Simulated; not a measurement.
# 2H-MoOS monolayer: gap against applied field, fitted and tested on a withheld row

System: 2H-MoOS monolayer, 1 S, 1 Mo and 1 O in the cell. Cell as run: a = 2.981, b = 2.981, c = 20.784 Å, angles 90.0, 90.0, 120.0°, 3 atoms. From the study “2H-MoOS monolayer in a perpendicular field”.

Method: plane-wave DFT, PBE-D3(BJ), built-in PAW; response to a field along the normal, atoms held. The program's warnings: xc potential rough in thin density. Semilocal functionals give gaps that are too small, and excitons are not included. The field series itself is without spin-orbit coupling.

The smaller of the gaps on the path and on the k-mesh, counted as 0 under 0.03 eV.

Results; the value marked ? is withheld:

```tsv
applied field (V/Å)	gap (eV)
-0.05	1.1994
0	1.1964
0.05	?
0.1	1.1904
0.2	1.1845
0.3	1.1786
```

**Question.** Fit the rows given and predict the gap at applied field = 0.05 V/Å.

**Law.** A field shifts band edges to first order where they sit on different layers and to second order through mixing, so the gap is fitted as a parabola in the field. In symbols, E_g = c0 + c1 F + c2 F², with gap in eV.

**Fit.** Least squares on 5 rows gives c0 = 1.19639, c1 = -0.060027 and c2 = 0.0024346.

```tsv
applied field (V/Å)	computed	fit	computed − fit
-0.05	1.1994	1.19940	0.00000
0	1.1964	1.19639	0.00001
0.1	1.1904	1.19041	-0.00001
0.2	1.1845	1.18448	0.00002
0.3	1.1786	1.17860	0.00000
```

The linear term is -0.06 eV per V/Å and the quadratic one 0.00243 eV per (V/Å)².

**Prediction.** At applied field = 0.05 V/Å the law predicts 1.19339 eV. The computed value is 1.1934 eV, within one unit of its last digit of the prediction. The row lies between fitted rows, so this is an interpolation. The miss is of the size of the rounding of the printed values.

Wall times in the study that this comes from, which may hold more runs than are used here (PBE-D3(BJ), MoSO, 3 atoms, k-mesh 18×18×1, cutoff 420 eV), all on 2 threads of AMD EPYC 7B13 (Zen 3), shared host:

| run | runs | wall time |
| --- | --- | --- |
| SCF, bands and DOS | 2 | 20 to 21 s each |
| SCF and bands | 4 | 10 to 11 s each |

[Logs are printed without paths, hosts, clocks, repeated set-up lines and the standing remarks that a program may print on its own settings, such as how far it seeks lower states.]

[Hosts, paths, dates, database ids (printed as entryN), source tags and the programs' standing remarks are cut or masked in the printed files.]

[Maps of the electrostatic potential energy from the program leave out the sawtooth potential of an applied field or a dipole correction, so their vacuum need not be flat; planar profiles and work functions include it.]
